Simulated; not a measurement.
# Fe/AlN/Fe: point defects in the barrier, part 6 of 11

The clean Fe/AlN/Fe junction against two with a defect, one in every cell. Both electrodes are Fe bcc(001) sqrt2 x sqrt2; the barrier is AlN rock salt(001) sqrt2 x sqrt2 (non-polar). In the first transport cell, after relaxation, the nearest pair of electrode and barrier is Fe–N at 2.54 Å, at a slant, at the lower face and Fe–N at 2.54 Å, at a slant, at the upper one. The defect repeats every 4.1 Å in its plane, so the defects form a dense ordered sheet. All share a net of side 4.07 Å, which strains the lower electrode by +1.7 % and the barrier by +0.0 %, against typed lattice constants near PBE's. The first steps treat the bulk electrodes alone.

PBE DFT, plane waves, PAW files (the session's first sound run).

So far. Step 5 (Conductance, inserted clean, gap between the electrodes …): G = 2.2e12 S/m² (1/G = 0.447 Ω µm²). The largest error estimate is 104 %, from the leads' potential steps. In the worse lead the potential repeats within 13 meV, which the program lets pass, though it still puts 104 % of error on the junction's conductance through them. By hand, Landauer's formula with T at one energy: G = (e²/h) ΣT / A = 3.874e-5 S × 0.00787 / 16.56 Å² = 1.8e12 S/m², with T summed over both spins.

### 7. Relaxing the interfaces, 31 atoms, inserted N vacancy in the middle

This step: PBE DFT, plane waves, PAW files.

System of this step: Fe/AlN/Fe with N vacancy in the middle. The cell holds 31 atoms: 16 Fe, 7 N and 8 Al. Its edges and angles: a = 4.070 Å, b = 4.070 Å, c = 34.777 Å, α = 90.0°, β = 90.0°, γ = 90.0°. Vacuum lies along c.

The lattice around the defect needs a relaxation of its own. A short slab in vacuum serves: only the barrier and the layers next to it are taken over, and later cells can add or drop layers in the barrier's middle. The dipole correction removes the field that unlike faces would set up across the vacuum.

The input, input.yaml:

```yaml
crystal:
  lattice:
    - [4.07, 0.0, 0.0]
    - [0.0, 4.07, 0.0]
    - [0.0, 0.0, 34.7772487204]
  atoms:
    - { symbol: Fe, position: [0.5, 0.0, 0.2300354483], spin: 2.4 }
    - { symbol: Fe, position: [0.0, 0.5, 0.2300354483], spin: 2.4 }
    - { symbol: Fe, position: [0.0, 0.0, 0.2702406526], spin: 2.4 }
    - { symbol: Fe, position: [0.5, 0.5, 0.2702406526], spin: 2.4 }
    - { symbol: Fe, position: [0.5, 0.0, 0.3104458569], spin: 2.4 }
    - { symbol: Fe, position: [0.0, 0.5, 0.3104458569], spin: 2.4 }
    - { symbol: Fe, position: [0.0, 0.0, 0.3506510612], spin: 2.4 }
    - { symbol: Fe, position: [0.5, 0.5, 0.3506510612], spin: 2.4 }
    - { symbol: "N", position: [0.25, 0.25, 0.4122270993] }
    - { symbol: "N", position: [0.75, 0.75, 0.4122270993] }
    - { symbol: Al, position: [0.75, 0.25, 0.4122270993] }
    - { symbol: Al, position: [0.25, 0.75, 0.4122270993] }
    - { symbol: "N", position: [0.75, 0.25, 0.4707423664] }
    - { symbol: "N", position: [0.25, 0.75, 0.4707423664] }
    - { symbol: Al, position: [0.25, 0.25, 0.4707423664] }
    - { symbol: Al, position: [0.75, 0.75, 0.4707423664] }
    - { symbol: "N", position: [0.75, 0.75, 0.5292576336] }
    - { symbol: Al, position: [0.75, 0.25, 0.5292576336] }
    - { symbol: Al, position: [0.25, 0.75, 0.5292576336] }
    - { symbol: "N", position: [0.75, 0.25, 0.5877729007] }
    - { symbol: "N", position: [0.25, 0.75, 0.5877729007] }
    - { symbol: Al, position: [0.25, 0.25, 0.5877729007] }
    - { symbol: Al, position: [0.75, 0.75, 0.5877729007] }
    - { symbol: Fe, position: [0.0, 0.5, 0.6493489388], spin: 2.4 }
    - { symbol: Fe, position: [0.5, 0.0, 0.6493489388], spin: 2.4 }
    - { symbol: Fe, position: [0.5, 0.5, 0.6895541431], spin: 2.4 }
    - { symbol: Fe, position: [0.0, 0.0, 0.6895541431], spin: 2.4 }
    - { symbol: Fe, position: [0.0, 0.5, 0.7297593474], spin: 2.4 }
    - { symbol: Fe, position: [0.5, 0.0, 0.7297593474], spin: 2.4 }
    - { symbol: Fe, position: [0.5, 0.5, 0.7699645517], spin: 2.4 }
    - { symbol: Fe, position: [0.0, 0.0, 0.7699645517], spin: 2.4 }
magnetization:
  spin_polarized: true
kpoints:
  mp_grid: { grid: [6, 6, 1] }
scf:
  occupations: { method: fermi_dirac, width: 0.1 }
  max_iter: 150
hamiltonian:
  xc: pbe
efield:
  axis: 3
  dipole_correction: true
relax:
  f_tol: 0.04
  max_steps: 60
output:
  forces: true
```

Launch:

```console
$ dft run input.yaml --threads 8 --pin off --max-ram 40960MiB --backend cuda --events-out ev --progress --plain --runs-dir out --max-vram 78GiB
```

Numbers of over 12 decimals in the logs are rounded to 6 here.

Log:

```text
[...]
Crystal: 31 atoms, lattice volume = 576.082 Å³
Basis set: ecut = 420 eV, 11277 PW (Γ), exchange–correlation on 60×60×480 points (8 copies of the dense FFT grid, shifted against one another)
Bands: 213, of which v1, the nominal top of the filled ones, is band 158 counted from 1 (157 counted from 0)
Symmetry: 4 space group operations
k-points: 13 of 36
[...]
Starting moments: Σ|m| = 38.4 μB on 16 of 31 sites
[...]
SCF iter   1: F=—  HF=-78687.159413 eV  |F-HF|=—  |Δ(HF+E_count)|=         —  Δρ=5.80e-2 (↑4.26e-2 ↓5.80e-2)  dr2=8.71e1  dr2_m=2.89e0  M=38.080 μB ∫|m|=38.812 μB  β_m=1.00  ethr=3.10e-3  p=-0.000 e·Å  D=-1.42e-9 V/Å  ΔV_dip=0.00 eV  dr2_dipole=1.51e-1  V_vac-E_F(+/−)=7.53/7.53 eV  ⟨swp⟩=8.1  Hψ=25765  notcnv=0  defer=280
[...]
SCF iter   2: F=—  HF=-78673.897057 eV  |F-HF|=—  |Δ(HF+E_count)|=    1.33e1  Δρ=2.08e-2 (↑1.79e-2 ↓2.08e-2)  dr2=2.87e1  dr2_m=3.53e-1  M=38.693 μB ∫|m|=40.291 μB  β_m=0.37  ethr=3.10e-3  p=-0.001 e·Å  D=-4.35e-4 V/Å  ΔV_dip=0.02 eV  dr2_dipole=2.64e-3  V_vac-E_F(+/−)=6.14/6.12 eV  ⟨swp⟩=3.1  Hψ=10661  notcnv=0  defer=476
[...]
SCF 1 converged in 12 iterations: F = -78679.491140 eV  dr2 = 1.35e-5
[...]
relax step   1: F+E_penalty+E_count = -78679.49114037 eV  Δ(F+E_penalty+E_count) = +0.000e0 eV  max|allowed force component| = 1.453e0 eV/Å  Δτ_max = 0.0000 Å  (12 SCF iters, dr2 threshold 4.00e-5 eV, accepted)
[...]
SCF 2 converged in 8 iterations: F = -78679.836306 eV  dr2 = 7.36e-6
[...]
SCF 3 converged in 8 iterations: F = -78679.997599 eV  dr2 = 4.66e-5
[...]
SCF 4 converged in 9 iterations: F = -78679.970074 eV  dr2 = 1.53e-5
[...]
SCF 5 converged in 13 iterations: F = -78680.058092 eV  dr2 = 1.52e-8
[...]
SCF 6 converged in 11 iterations: F = -78680.059011 eV  dr2 = 1.78e-8
[...]
SCF 7 converged in 11 iterations: F = -78680.060854 eV  dr2 = 2.96e-8
[...]
SCF 8 converged in 12 iterations: F = -78680.064077 eV  dr2 = 3.72e-9
[...]
SCF 9 converged in 11 iterations: F = -78680.090037 eV  dr2 = 1.25e-6
[...]
SCF 10 converged in 8 iterations: F = -78680.095499 eV  dr2 = 5.35e-6
[...]
SCF 11 converged in 9 iterations: F = -78680.097490 eV  dr2 = 2.32e-6
[...]
SCF 12 converged in 4 iterations: F = -78680.097493 eV  dr2 = 3.34e-8
[...]
SCF converged after 4 iterations
[...]
E_xc         = -2619.189217
  E_vxc        = -3187.730648  (∫ρ·V_xc dr)
  E_paw        = -26520.458891  (= ΣΔE_a)
  E_vpaw       = -4994.518517  (= ΣTr[D̂ρ^β])
  E_aug_tail   = 0.014375  (compensation charges beyond the density's cutoff)
  E_efield     = 0.000006  (sawtooth field / dipole correction)
  E_vefield    = 0.000341  (∫n·V_field dr)
  E_ewald      = 146908.206866
  E_smearing   = -0.629858  (= −TS)
  E_closure    = -0.000000  (closes the sum)
  Σ components = -78680.097493   (vs F -78680.097493, Δ=0.00e0)
--- Forces (eV/Å), atoms counted from 1 ---
  atom   1  Fe     0.00060744    -0.00060744    -0.00202402
  atom   2  Fe    -0.00060744     0.00060744    -0.00202402
  atom   3  Fe    -0.00354602    -0.00354602     0.00387461
  atom   4  Fe     0.00354602     0.00354602     0.00387461
  atom   5  Fe     0.00118833    -0.00118833     0.00922087
  atom   6  Fe    -0.00118833     0.00118833     0.00922087
  atom   7  Fe    -0.01402614    -0.01402614    -0.01205073
  atom   8  Fe     0.01402614     0.01402614    -0.01205073
  atom   9  N      0.00000000    -0.00000000     0.02914869
  atom  10  N      0.00000000     0.00000000     0.00776076
  atom  11  Al     0.00000000    -0.00000000    -0.01912431
  atom  12  Al    -0.00000000     0.00000000    -0.01912431
  atom  13  N      0.00000000     0.00000000     0.01286567
  atom  14  N     -0.00000000     0.00000000     0.01286567
  atom  15  Al    -0.00000000     0.00000000    -0.02620502
  atom  16  Al     0.00000000    -0.00000000     0.00479323
  atom  17  N     -0.00000000    -0.00000000    -0.00042318
  atom  18  Al     0.00000000    -0.00000000     0.00013707
  atom  19  Al    -0.00000000     0.00000000     0.00013707
  atom  20  N     -0.00000000    -0.00000000     0.00628918
  atom  21  N      0.00000000     0.00000000     0.00628918
  atom  22  Al    -0.00000000    -0.00000000    -0.00902959
  atom  23  Al     0.00000000     0.00000000     0.01030899
  atom  24  Fe     0.00269168    -0.00269168    -0.00686397
  atom  25  Fe    -0.00269168     0.00269168    -0.00686397
  atom  26  Fe     0.00046426     0.00046426     0.00122029
  atom  27  Fe    -0.00046426    -0.00046426     0.00122029
  atom  28  Fe     0.00047476    -0.00047476    -0.00503701
  atom  29  Fe    -0.00047476     0.00047476    -0.00503701
  atom  30  Fe     0.00074879     0.00074879     0.00332599
  atom  31  Fe    -0.00074879    -0.00074879     0.00332599
  max |Σ_I F_I| component: 2.12e-5 eV/Å
--- Relaxed structure (12 steps of the walk, 11 accepted, 0 SCFs on fresh bases) ---
  F+E_penalty+E_count = -78680.09749338 eV   max|allowed force component| = 2.915e-2 eV/Å
  atoms:
    - { symbol: Fe, position: [0.492374, 0.00762557, 0.227182] }
    - { symbol: Fe, position: [0.00762557, 0.492374, 0.227182] }
    - { symbol: Fe, position: [-0.00548693, -0.00548693, 0.265743] }
    - { symbol: Fe, position: [0.505487, 0.505487, 0.265743] }
    - { symbol: Fe, position: [0.488407, 0.011593, 0.306747] }
    - { symbol: Fe, position: [0.011593, 0.488407, 0.306747] }
    - { symbol: Fe, position: [-0.031846, -0.031846, 0.347373] }
    - { symbol: Fe, position: [0.531846, 0.531846, 0.347373] }
    - { symbol: N, position: [0.25, 0.25, 0.412420] }
    - { symbol: N, position: [0.750000, 0.750000, 0.410161] }
    - { symbol: Al, position: [0.750000, 0.25, 0.409504] }
    - { symbol: Al, position: [0.25, 0.750000, 0.409504] }
    - { symbol: N, position: [0.750000, 0.25, 0.470827] }
    - { symbol: N, position: [0.25, 0.750000, 0.470827] }
    - { symbol: Al, position: [0.25, 0.25, 0.468638] }
    - { symbol: Al, position: [0.750000, 0.750000, 0.469127] }
    - { symbol: N, position: [0.750000, 0.750000, 0.527572] }
    - { symbol: Al, position: [0.750000, 0.25, 0.528595] }
    - { symbol: Al, position: [0.25, 0.750000, 0.528595] }
    - { symbol: N, position: [0.750000, 0.25, 0.584803] }
    - { symbol: N, position: [0.25, 0.750000, 0.584803] }
    - { symbol: Al, position: [0.25, 0.25, 0.593830] }
    - { symbol: Al, position: [0.750000, 0.750000, 0.588466] }
    - { symbol: Fe, position: [-0.00399918, 0.503999, 0.655262] }
    - { symbol: Fe, position: [0.503999, -0.00399918, 0.655262] }
    - { symbol: Fe, position: [0.498659, 0.498659, 0.694037] }
    - { symbol: Fe, position: [0.0013406, 0.0013406, 0.694037] }
    - { symbol: Fe, position: [-0.000977823, 0.500978, 0.735929] }
    - { symbol: Fe, position: [0.500978, -0.000977823, 0.735929] }
    - { symbol: Fe, position: [0.498565, 0.498565, 0.774261] }
    - { symbol: Fe, position: [0.0014347, 0.0014347, 0.774261] }
```

Run time: 52 s. Hardware: 1 × NVIDIA GB200 with 8 threads of Arm Neoverse V2, shared host; peak memory 1.5 GiB; 4.5 min of CPU time.

Relaxation path:

```csv
step,energy less that of the first step (eV),largest force component (eV/Å)
1,0.0000,1.4533
2,-0.3452,0.9923
3,-0.5065,0.7344
4,-0.4789,0.7209
5,-0.5670,0.0475
6,-0.5679,0.0242
7,-0.5697,0.0459
8,-0.5729,0.0655
9,-0.5989,0.0851
10,-0.6044,0.0779
11,-0.6064,0.0292
12,-0.6064,0.0291
```

Relaxation step 4 was tried and not accepted.

The run keeps the 4 symmetry operations that it works with, so distortions that break them were not tested.

The atoms that moved most (Å):

| atom | dx | dy | dz | length |
| --- | --- | --- | --- | --- |
| Fe7 | -0.130 | -0.130 | -0.114 | 0.216 |
| Fe8 | 0.130 | 0.130 | -0.114 | 0.216 |
| Fe29 | 0.004 | -0.004 | 0.215 | 0.215 |
| Fe28 | -0.004 | 0.004 | 0.215 | 0.215 |
| Al22 | 0.000 | 0.000 | 0.211 | 0.211 |
| Fe24 | -0.016 | 0.016 | 0.206 | 0.207 |
| Fe25 | 0.016 | -0.016 | 0.206 | 0.207 |
| Fe3 | -0.022 | -0.022 | -0.156 | 0.160 |

Numbers from this step:

* free energy: -78680.0975 eV
* Fermi energy: 7.124 eV
* magnetization: 40.83 μB
* absolute magnetization: 43.26 μB
* work function, upper face: 3.898 eV
* work function, lower face: 3.831 eV
* dipole moment: -0.006094 e·Å
* dipole field: -0.001914 V/Å

The largest force component on a free atom ends at 0.029 eV/Å. The work functions of the outer faces are 3.83 and 3.90 eV.

(Part 6 of 11 ends here.)

[Logs are printed without paths, hosts, clocks, repeated set-up lines and the standing remarks that a program may print on its own settings, such as how far it seeks lower states.]

[Hosts, paths, dates, database ids (printed as entryN), source tags and the programs' standing remarks are cut or masked in the printed files.]
